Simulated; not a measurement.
# SiC/Mg: a contact from a semiconductor to a metal, part 5 of 5

Aim: where the metal's Fermi level sits in the semiconductor's gap in SiC/Mg, and what the stack passes. The semiconductor is SiC zinc blende(111), undoped, with its far face capped by hydrogen, and the metal is Mg hcp(0001), in direct contact. After relaxation the nearest pair at the metal is Mg–Si at 3.00 Å, at a slant. The common net has a side of 3.097 Å, which strains the semiconductor by +0.0 % and the metal by -2.9 %, against typed lattice constants near PBE's. The first steps treat the bulk crystals alone.

PBE DFT, plane waves, PAW files (the session's first sound run).

So far, potential step in the lower lead (meV): step 5 (T(E) from the semiconductor into the metal, atomic planes …) 3.5.

## (9) The first cell with another functional, cutoff 500 eV

This step: r2SCAN DFT, plane waves, PAW files; ballistic transmission by layer matching between semi-infinite leads.

System of this step: SiC/Mg. The cell holds 39 atoms: 13 C, 13 Si, 12 Mg and 1 H. Its edges and angles: a = 3.097 Å, b = 3.097 Å, c = 91.164 Å, α = 90.0°, β = 90.0°, γ = 120.0°. Regions: left electrode, 20 atoms (10 C and 10 Si); barrier, 6 atoms (3 C and 3 Si); right electrode, 12 atoms (12 Mg). Vacuum lies along c.

r2SCAN opens the gap somewhat, so the first cell is run again with it to see how the barriers share the change.

File input.yaml:

```yaml
crystal:
  lattice:
    - [3.097, 0.0, 0.0]
    - [-1.5485, 2.6820806755, 0.0]
    - [0.0, 0.0, 91.1638513143]
  atoms:
    - { symbol: C, position: [0.66666667, 0.33333333, 0.165635828] }
    - { symbol: Si, position: [0.0, 0.0, 0.1725695998] }
    - { symbol: C, position: [0.0, 0.0, 0.1933734937] }
    - { symbol: Si, position: [0.33333333, 0.66666667, 0.2003072655] }
    - { symbol: C, position: [0.33333333, 0.66666667, 0.2211111594] }
    - { symbol: Si, position: [0.66666667, 0.33333333, 0.2280449312] }
    - { symbol: C, position: [0.66666667, 0.33333333, 0.2488488251] }
    - { symbol: Si, position: [0.0, 0.0, 0.2557825968] }
    - { symbol: C, position: [0.0, 0.0, 0.2765864908] }
    - { symbol: Si, position: [0.33333333, 0.66666667, 0.2835202625] }
    - { symbol: C, position: [0.33333333, 0.66666667, 0.3043241565] }
    - { symbol: Si, position: [0.66666667, 0.33333333, 0.3112579282] }
    - { symbol: C, position: [0.66666667, 0.33333333, 0.3320618222] }
    - { symbol: Si, position: [0.0, 0.0, 0.3389955939] }
    - { symbol: C, position: [0.0, 0.0, 0.3597994879] }
    - { symbol: Si, position: [0.33333333, 0.66666667, 0.3667332596] }
    - { symbol: C, position: [0.33333333, 0.66666667, 0.3875371536] }
    - { symbol: Si, position: [0.66666667, 0.33333333, 0.3944709253] }
    - { symbol: C, position: [0.66666667, 0.33333333, 0.4152654521] }
    - { symbol: Si, position: [0.0, 0.0, 0.4221919402] }
    - { symbol: C, position: [0.0, 0.0, 0.4429919052] }
    - { symbol: Si, position: [0.33333333, 0.66666667, 0.449910491] }
    - { symbol: C, position: [0.33333333, 0.66666667, 0.4707257434] }
    - { symbol: Si, position: [0.66666667, 0.33333333, 0.4776082969] }
    - { symbol: C, position: [0.66666667, 0.33333333, 0.4984415285] }
    - { symbol: Si, position: [0.0, 0.0, 0.5055828169] }
    - { symbol: Mg, position: [0.33333333, 0.66666667, 0.5319731723] }
    - { symbol: Mg, position: [0.0, 0.0, 0.5603067557] }
    - { symbol: Mg, position: [0.33333333, 0.66666667, 0.5884976847] }
    - { symbol: Mg, position: [0.0, 0.0, 0.6171568707] }
    - { symbol: Mg, position: [0.33333333, 0.66666667, 0.6458160566] }
    - { symbol: Mg, position: [0.0, 0.0, 0.6744752425] }
    - { symbol: Mg, position: [0.33333333, 0.66666667, 0.7031344285] }
    - { symbol: Mg, position: [0.0, 0.0, 0.7317936144] }
    - { symbol: Mg, position: [0.33333333, 0.66666667, 0.7604528003] }
    - { symbol: Mg, position: [0.0, 0.0, 0.7891119862] }
    - { symbol: Mg, position: [0.33333333, 0.66666667, 0.8177711722] }
    - { symbol: Mg, position: [0.0, 0.0, 0.8464303581] }
    - { symbol: H, position: [0.66666667, 0.33333333, 0.1535696419] }
kpoints:
  mp_grid: { grid: [12, 12, 1] }
scf:
  occupations: { method: fermi_dirac, width: 0.1 }
  max_iter: 150
hamiltonian:
  xc: r2scan
efield:
  axis: 3
  dipole_correction: true
output:
  transmission:
    kmesh: [18, 18]
    e_range: [-2.5, 2.5]
    de: 0.05
    leads: [[8, 10], [32, 34]]
  dos: { projected: true, e_range: [-6, 5], de: 0.05 }
  write_potential: true
  write_density: true
  volumetric_format: npy
```

The run is started by

```console
$ dft run input.yaml --threads 4 --pin off --max-ram 12288MiB --backend cpu --events-out ev --progress --plain --runs-dir out
```

Numbers of over 12 decimals in the logs are rounded to 6 here.

The log of the run:

```text
[...]
Crystal: 39 atoms, lattice volume = 757.244 Å³
Basis set: ecut = 500 eV, 19365 PW (Γ), exchange–correlation on 96×96×2700 points (64 copies of the dense FFT grid, shifted against one another)
Bands: 152, of which v1, the nominal top of the filled ones, is band 113 counted from 1 (112 counted from 0)
Symmetry: 6 space group operations
[...]
k-points: 19 of 144 (time reversal used)
[...]
SCF iter   1: F=—  HF=-34718.530697 eV  |F-HF|=—  |Δ(HF+E_count)|=         —  Δρ=5.95e-3  dr2=4.02e0  dr2_τ=2.41e0  ethr=1.77e-3  p=-0.058 e·Å  D=-1.40e-2 V/Å  ΔV_dip=1.27 eV  dr2_dipole=1.30e0  V_vac-E_F(+/−)=3.77/2.49 eV  ⟨swp⟩=11.8  Hψ=17152  notcnv=0  defer=281
[...]
SCF iter  20: F=-34719.056323 eV  HF=-34719.056324 eV  |F-HF|=9.81e-9  |Δ(HF+E_count)|=   4.12e-9  Δρ=1.17e-6  dr2=2.08e-8  dr2_τ=1.21e-10  ethr=4.44e-11  p=-0.031 e·Å  D=-7.40e-3 V/Å  ΔV_dip=0.67 eV  dr2_dipole=1.28e-9  V_vac-E_F(+/−)=3.82/3.15 eV  ⟨swp⟩=22.7  Hψ=15816  notcnv=0
SCF 1 converged in 20 iterations: F = -34719.056323 eV  dr2 = 2.08e-8
[...]
transmission: 196 of 1924 steps passed
transmission: 388 of 1924 steps passed
[...]
transmission: 1924 of 1924 steps passed
[...]
SCF converged after 20 iterations
Free energy (F): -34719.056323 eV
[...]
Internal energy: -34718.889871 eV  (E = F + TS)
E sigma→0 (E₀):  -34718.973097 eV
Entropy (-TS):   -0.166453 eV (-4.268 meV/atom)
Fermi energy:    4.866417 eV
Dipole field:    D = -0.007426 V/Å  (p = -0.031076 e·Å, saw-weighted, corrected)
Work function:   Φ+ = 3.8217 eV   Φ− = 3.1448 eV
[...]
--- Band table (eV; the first three rows and the last of 19) ---
  k-point 0: bands = [... 109 lower, 3.5850, 3.5850, 3.6818, 3.6818, 4.1430, 5.0299, 5.9625, 6.9204, ... 35 higher]
  k-point 1: bands = [... 109 lower, 3.4434, 3.4559, 3.5337, 3.6061, 4.2685, 5.1566, 6.0883, 7.0453, ... 35 higher]
  k-point 2: bands = [... 109 lower, 3.2713, 3.3252, 3.3896, 3.5750, 4.6454, 5.5281, 6.4522, 7.4004, ... 35 higher]
  k-point 18: bands = [... 109 lower, 4.7040, 4.7415, 4.8765, 4.9168, 4.9982, 5.0588, 5.0812, 5.3698, ... 35 higher]
--- Transmission ---
  basis      : 85 plane waves across, 52 finite elements along
  points     : 37, standing for a mesh of 18 x 18
[...]
channels       : 0.000000e0 a spin
[...]
slowest decay  : 0.1757 /Å at (0.5000, 0.0000)
[...]
channels       : 8.549383e-1 a spin
[...]
slowest decay  : 0.0102 /Å at (0.2778, 0.0000)
  junction   : crystal 0 to crystal 1, 31.54 to 60.88 Å
    transmission   : 0.000000e0 a spin
[...]
```

It took 7.4 min on 4 threads of Arm Neoverse V1, shared host; peak memory 5.8 GiB.

Numbers from this step:

| Item | Value |
| --- | --- |
| free energy | -34719.0563 eV |
| Fermi energy | 4.866 eV |
| channels of the upper lead | 0.8549 |
| potential step in the lower lead | 0.5 meV |
| potential step in the upper lead | 11.5 meV |
| work function, upper face | 3.822 eV |
| work function, lower face | 3.145 eV |
| dipole moment | -0.03108 e·Å |
| dipole field | -0.007426 V/Å |

One spin. Table of transmission, zone mean by energy, zero at the Fermi level:

| energy (eV) | transmission, zone mean |
| --- | --- |
| -2.400 | 0.476 |
| -2.200 | 0.363 |
| -2.000 | 0.249 |
| -1.800 | 0.153 |
| -1.600 | 0.0497 |
| -1.400 | 0.00649 |
| -1.200 | 0 |
| -1.000 | 0 |
| -0.800 | 0 |
| -0.600 | 0 |
| -0.400 | 0 |
| -0.200 | 0 |
| 0.000 | 0 |
| 0.200 | 0 |
| 0.400 | 0 |
| 0.600 | 0.00454 |
| 0.800 | 0.0343 |
| 1.000 | 0.0728 |
| 1.200 | 0.102 |
| 1.400 | 0.137 |
| 1.600 | 0.183 |
| 1.800 | 0.221 |
| 2.000 | 0.237 |
| 2.200 | 0.283 |
| 2.400 | 0.311 |

One spin. Open channels, zone mean against energy, zero at the Fermi level:

| energy (eV) | lower lead | upper lead |
| --- | --- | --- |
| -2.400 | 1.13 | 0.873 |
| -2.200 | 0.898 | 0.920 |
| -2.000 | 0.657 | 0.870 |
| -1.800 | 0.472 | 0.907 |
| -1.600 | 0.306 | 0.852 |
| -1.400 | 0.157 | 0.948 |
| -1.200 | 0 | 0.910 |
| -1.000 | 0 | 0.910 |
| -0.800 | 0 | 0.855 |
| -0.600 | 0 | 0.75 |
| -0.400 | 0 | 0.713 |
| -0.200 | 0 | 0.781 |
| 0.000 | 0 | 0.855 |
| 0.200 | 0 | 0.818 |
| 0.400 | 0 | 0.917 |
| 0.600 | 0.00926 | 0.972 |
| 0.800 | 0.0648 | 1.27 |
| 1.000 | 0.120 | 1.27 |
| 1.200 | 0.139 | 1.25 |
| 1.400 | 0.176 | 1.32 |
| 1.600 | 0.269 | 1.29 |
| 1.800 | 0.306 | 1.23 |
| 2.000 | 0.343 | 1.18 |
| 2.200 | 0.472 | 1.19 |
| 2.400 | 0.528 | 1.28 |

Projected DOS an atom over height of the atomic layer and energy from the Fermi level. Layers: H C Si C Si C Si C Si C Si C Si C Si C Si C Si C Si C Si C Si C Si Mg Mg Mg Mg Mg Mg Mg Mg Mg Mg Mg Mg; projections on atoms miss part of the total, and the computed bands can run out at the top of the range; a column is the mean of 3 neighbouring layers, the last of those left over.

Ten even steps from '_' (0.000 states/eV) to '@' (0.617 states/eV), each cell a mean:
```
====++++**==++====________
--==++==++==++====________
----==--==--==--==________
::::::::::::::::--........
....::..::..::..::........
__..............::........
__............__::........
________________::::......
________________..::::::::
________________..::::::..
________________..........
________________........::
..____..__..__..::::::::--
::==--==::==::==--::------
--##==**==##==****------==
++@@**@@**@@**@@++------==
++@@**@@**@@##@@**========
++@@##@@##@@##@@**--------
==@@%%@@##@@##@@##------==
++@@**%%**%%**%%**--====--
==**++**++**++****--------
++====++==++==++++::::::::
```
Columns: height of the atomic layer (Å) from 14.9 to 74.5 (not evenly spaced); rows upwards: energy from the Fermi level (eV) from -6 to 5.

The semiconductor's channels close between -1.25 and +0.50 eV. In the worse lead the potential repeats within 12 meV, which the program lets pass.

## (10) A check of the settings

This step: PBE DFT, plane waves, PAW files; ballistic transmission by layer matching between semi-infinite leads; changed: output.transmission.e_range = [-0.5, 0.5], output.transmission.de = 0.02.

This run repeats an earlier one, its twin (the mis run, 6 atomic planes between the electrodes), with two settings changed (output.transmission.e_range, output.transmission.de; files written aside). It is meant to test what the energy window and step decide. Where the input is shown as a difference, that is against the step before, not the twin.

input.yaml, as its differences from that of step 9:

```diff
@@ -51,3 +51,3 @@
 hamiltonian:
-  xc: r2scan
+  xc: pbe
 efield:
@@ -58,4 +58,4 @@
     kmesh: [18, 18]
-    e_range: [-2.5, 2.5]
-    de: 0.05
+    e_range: [-0.5, 0.5]
+    de: 0.02
     leads: [[8, 10], [32, 34]]
```

The log of the run:

```text
[...]
Crystal: 39 atoms, lattice volume = 757.244 Å³
Basis set: ecut = 420 eV, 14717 PW (Γ)
Bands: 152, of which v1, the nominal top of the filled ones, is band 113 counted from 1 (112 counted from 0)
Symmetry: 6 space group operations
[...]
k-points: 19 of 144 (time reversal used)
[...]
SCF iter   1: F=—  HF=-34633.761068 eV  |F-HF|=—  |Δ(HF+E_count)|=         —  Δρ=2.57e-3  dr2=3.83e0  ethr=1.77e-3  p=-0.058 e·Å  D=-1.40e-2 V/Å  ΔV_dip=1.27 eV  dr2_dipole=1.18e0  V_vac-E_F(+/−)=3.75/2.48 eV  ⟨swp⟩=12.0  Hψ=17637  notcnv=0  defer=280
[...]
SCF iter  14: F=-34633.697954 eV  HF=-34633.697954 eV  |F-HF|=4.47e-8  |Δ(HF+E_count)|=   1.37e-8  Δρ=1.46e-6  dr2=6.13e-8  ethr=4.44e-11  p=-0.025 e·Å  D=-6.09e-3 V/Å  ΔV_dip=0.56 eV  dr2_dipole=4.52e-9  V_vac-E_F(+/−)=3.72/3.16 eV  ⟨swp⟩=23.9  Hψ=15523  notcnv=0
SCF 1 converged in 14 iterations: F = -34633.697954 eV  dr2 = 6.13e-8
[...]
transmission: 192 of 1887 steps passed
transmission: 380 of 1887 steps passed
[...]
transmission: 1887 of 1887 steps passed
[...]
Second SCF, for the conductance: iteration 1, dr2 5.137e-2 eV
Second SCF, for the conductance: iteration 2, dr2 1.131e-3 eV
Second SCF, for the conductance: iteration 3, dr2 1.681e-2 eV
Second SCF, for the conductance: iteration 4, dr2 5.084e-4 eV
Second SCF, for the conductance: iteration 5, dr2 3.753e-5 eV
Second SCF, for the conductance: iteration 6, dr2 1.037e-5 eV
Second SCF, for the conductance: iteration 7, dr2 1.128e-6 eV
Second SCF, for the conductance: iteration 8, dr2 2.894e-7 eV
Second SCF, for the conductance: iteration 9, dr2 8.751e-8 eV
Second SCF, for the conductance: iteration 10, dr2 1.859e-8 eV
Second SCF, for the conductance: iteration 11, dr2 4.761e-9 eV
transmission: 192 of 1887 steps passed
transmission: 380 of 1887 steps passed
[...]
transmission: 1887 of 1887 steps passed
SCF converged after 14 iterations
Free energy (F): -34633.697954 eV
[...]
Internal energy: -34633.510438 eV  (E = F + TS)
E sigma→0 (E₀):  -34633.604196 eV
Entropy (-TS):   -0.187516 eV (-4.808 meV/atom)
Fermi energy:    4.851014 eV
Dipole field:    D = -0.006135 V/Å  (p = -0.025676 e·Å, saw-weighted, corrected)
Work function:   Φ+ = 3.7209 eV   Φ− = 3.1615 eV
[...]
--- Band table (eV; the first three rows and the last of 19) ---
  k-point 0: bands = [... 109 lower, 3.7639, 3.7639, 3.8581, 3.8581, 4.1469, 4.9746, 5.8462, 6.7380, ... 35 higher]
  k-point 1: bands = [... 109 lower, 3.6247, 3.6278, 3.7144, 3.7877, 4.2613, 5.0935, 5.9653, 6.8570, ... 35 higher]
  k-point 2: bands = [... 109 lower, 3.4414, 3.5144, 3.5829, 3.7069, 4.6100, 5.4437, 6.3110, 7.1967, ... 35 higher]
  k-point 18: bands = [... 109 lower, 4.7095, 4.7812, 4.8502, 4.8915, 5.0468, 5.0666, 5.0731, 5.3575, ... 35 higher]
--- Transmission ---
  basis      : 73 plane waves across, 51 finite elements along
  points     : 37, standing for a mesh of 18 x 18
  filling    : by a second SCF (11 iterations) under fermi_dirac of width 0.025852 eV on a mesh of 36 x 36 x 2, whose Fermi level is 4.869005 eV
[...]
filled         : the energies don't show the level at which it is neutral, so that its conductances can be far off (widen output.transmission.e_range or lay more layers, and without a second SCF fill by fermi_dirac at their temperature on more k-points)
    channels       : 0.000000e0 a spin
[...]
slowest decay  : 0.1443 /Å at (0.5000, 0.0000)
[...]
filled         : 20.3 meV over the level at which it is neutral
    channels       : 8.734568e-1 a spin
    conductance    : 7.9883e14 S/m² at 300 K; may be off by some 0.0 % by where its bands' edges are placed, 16.4 % from the k-mesh, 0.9 % from the distance to neutral
    slowest decay  : 0.0098 /Å at (0.1667, 0.1667)
  junction   : crystal 0 to crystal 1, 31.54 to 60.88 Å
    transmission   : 0.000000e0 a spin
[...]
```

Run time: 46 min. Hardware: 4 threads; peak memory 12 GiB.

This step gave:

* free energy: -34633.6980 eV
* Fermi energy: 4.851 eV
* channels of the upper lead: 0.8735
* potential step in the lower lead: 0.4 meV
* potential step in the upper lead: 10 meV
* ballistic conductance of the upper lead: 7.99e14 S/m²
* work function, upper face: 3.721 eV
* work function, lower face: 3.162 eV
* dipole moment: -0.02568 e·Å
* dipole field: -0.006135 V/Å

One spin. The transmission, zone mean by energy, zero at the Fermi level of the second SCF:

energy (eV), transmission, zone mean and a bar:
```
   -0.500     0.0000 
   -0.460     0.0000 
   -0.400     0.0000 
   -0.360     0.0000 
   -0.300     0.0000 
   -0.260     0.0000 
   -0.220     0.0000 
   -0.160     0.0000 
   -0.120     0.0000 
   -0.080     0.0000 
   -0.020     0.0000 
    0.000     0.0000 
    0.020     0.0000 
    0.080     0.0000 
    0.120     0.0000 
    0.160     0.0000 
    0.220     0.0000 
    0.260     0.0000 
    0.300     0.0000 
    0.360     0.0034 ########
    0.400     0.0041 #########
    0.460     0.0107 ########################
    0.500     0.0133 ##############################
```

One spin. The open channels, zone mean by energy, zero at the Fermi level of the second SCF:

| energy (eV) | lower lead | upper lead |
| --- | --- | --- |
| -0.500 | 0 | 0.769 |
| -0.460 | 0 | 0.769 |
| -0.440 | 0 | 0.806 |
| -0.400 | 0 | 0.818 |
| -0.360 | 0 | 0.818 |
| -0.320 | 0 | 0.781 |
| -0.300 | 0 | 0.781 |
| -0.260 | 0 | 0.855 |
| -0.220 | 0 | 0.892 |
| -0.180 | 0 | 0.929 |
| -0.160 | 0 | 0.929 |
| -0.120 | 0 | 0.892 |
| -0.080 | 0 | 0.873 |
| -0.060 | 0 | 0.873 |
| -0.020 | 0 | 0.836 |
| 0.000 | 0 | 0.873 |
| 0.020 | 0 | 0.855 |
| 0.060 | 0 | 0.781 |
| 0.080 | 0 | 0.892 |
| 0.120 | 0 | 0.966 |
| 0.160 | 0 | 0.929 |
| 0.180 | 0 | 0.929 |
| 0.220 | 0 | 0.929 |
| 0.260 | 0 | 1.00 |
| 0.300 | 0 | 0.991 |
| 0.320 | 0.00926 | 0.954 |
| 0.360 | 0.00926 | 0.954 |
| 0.400 | 0.00926 | 0.954 |
| 0.440 | 0.0278 | 0.972 |
| 0.460 | 0.0278 | 0.972 |
| 0.500 | 0.0278 | 0.935 |

Projected DOS an atom over height of the atomic layer and energy from the Fermi level. Layers: H C Si C Si C Si C Si C Si C Si C Si C Si C Si C Si C Si C Si C Si Mg Mg Mg Mg Mg Mg Mg Mg Mg Mg Mg Mg; projections on atoms miss part of the total, and the computed bands can run out at the top of the range; a column is the mean of 3 neighbouring layers, the last of those left over.

Values in states/eV, 22 rows by 13 columns, each cell a mean:
```
0.259 0.259 0.344 0.287 0.348 0.283 0.341 0.292 0.315 0.032 0.029 0.028 0.032
0.277 0.301 0.353 0.312 0.370 0.314 0.346 0.281 0.299 0.039 0.042 0.042 0.048
0.217 0.278 0.354 0.292 0.341 0.299 0.359 0.275 0.298 0.053 0.053 0.055 0.057
0.172 0.169 0.205 0.175 0.205 0.171 0.210 0.185 0.273 0.064 0.061 0.055 0.058
0.145 0.136 0.152 0.128 0.147 0.131 0.151 0.133 0.216 0.075 0.080 0.090 0.066
0.052 0.106 0.116 0.105 0.126 0.108 0.121 0.106 0.176 0.087 0.086 0.077 0.087
0.027 0.079 0.083 0.076 0.085 0.074 0.085 0.077 0.159 0.086 0.077 0.078 0.099
0.012 0.044 0.059 0.046 0.056 0.049 0.059 0.055 0.161 0.129 0.094 0.098 0.119
0.003 0.013 0.026 0.025 0.027 0.024 0.027 0.025 0.109 0.167 0.147 0.144 0.144
0.000 0.000 0.001 0.001 0.002 0.002 0.003 0.012 0.097 0.154 0.145 0.142 0.120
0.000 0.000 0.000 0.000 0.000 0.000 0.001 0.012 0.100 0.124 0.118 0.119 0.118
0.002 0.002 0.001 0.002 0.001 0.003 0.003 0.020 0.125 0.112 0.130 0.134 0.168
0.128 0.140 0.097 0.179 0.105 0.164 0.082 0.135 0.188 0.164 0.201 0.201 0.230
0.198 0.348 0.256 0.386 0.242 0.393 0.241 0.344 0.310 0.224 0.261 0.258 0.279
0.287 0.569 0.381 0.543 0.376 0.539 0.376 0.519 0.388 0.255 0.253 0.261 0.268
0.337 0.631 0.417 0.602 0.429 0.603 0.439 0.593 0.394 0.276 0.281 0.274 0.305
0.333 0.631 0.460 0.611 0.470 0.608 0.456 0.629 0.420 0.254 0.282 0.282 0.262
0.345 0.640 0.509 0.612 0.479 0.616 0.476 0.614 0.457 0.232 0.243 0.244 0.264
0.300 0.580 0.442 0.542 0.452 0.540 0.452 0.560 0.447 0.249 0.283 0.287 0.252
0.337 0.471 0.365 0.464 0.385 0.466 0.403 0.469 0.422 0.205 0.216 0.211 0.219
0.336 0.338 0.326 0.366 0.301 0.369 0.299 0.369 0.379 0.184 0.193 0.196 0.174
0.409 0.336 0.328 0.383 0.334 0.378 0.333 0.419 0.368 0.150 0.158 0.153 0.157
```
Columns: height of the atomic layer (Å) from 14.9 to 74.5 (not evenly spaced); rows upwards: energy from the Fermi level (eV) from -6 to 5.

## (11) Results

| Property | Result |
| --- | --- |
| valence edge of the semiconductor lead against the Fermi level, 6 planes | -1.10 eV |
| conduction edge of the semiconductor lead against the Fermi level, 6 planes | +0.35 eV |
| valence edge of the semiconductor lead against the Fermi level, 10 planes | -1.10 eV |
| conduction edge of the semiconductor lead against the Fermi level, 10 planes | +0.30 eV |
| valence edge of the semiconductor lead against the Fermi level, 14 planes | -1.10 eV |
| conduction edge of the semiconductor lead against the Fermi level, 14 planes | +0.30 eV |
| valence edge of the semiconductor lead against the Fermi level, r2SCAN | -1.25 eV |
| conduction edge of the semiconductor lead against the Fermi level, r2SCAN | +0.50 eV |

In words: The metal's Fermi level lies in the gap of the semiconductor, 0.35 eV under the first conduction channel and 1.10 eV over the last valence one, as read in the lead, away from the contact; bands can bend on the way there. The edges are read from the typed mesh and energy grid, to 0.05 eV at best. Adding 8 atomic planes to the layer under the metal moves the conduction edge by -0.05 eV, about one grid step or less. r2SCAN moves the edges to -1.25 and +0.50 eV, 1.75 eV apart on the grid against 1.45 eV. The semiconductor is undoped and only a few nanometres thick, with its far face capped by hydrogen. A semilocal functional narrows gaps, and the two barriers add up to the gap, so their sum is too small. No spin-orbit coupling, phonons, disorder or image charges enter; the interfaces are ordered, one cell wide and lattice-matched by strain. Semilocal gaps are too small, which can bring a band edge of the barrier nearer to the Fermi level than it is.

[Logs are printed without paths, hosts, clocks, repeated set-up lines and the standing remarks that a program may print on its own settings, such as how far it seeks lower states.]

[Hosts, paths, dates, database ids (printed as entryN), source tags and the programs' standing remarks are cut or masked in the printed files.]
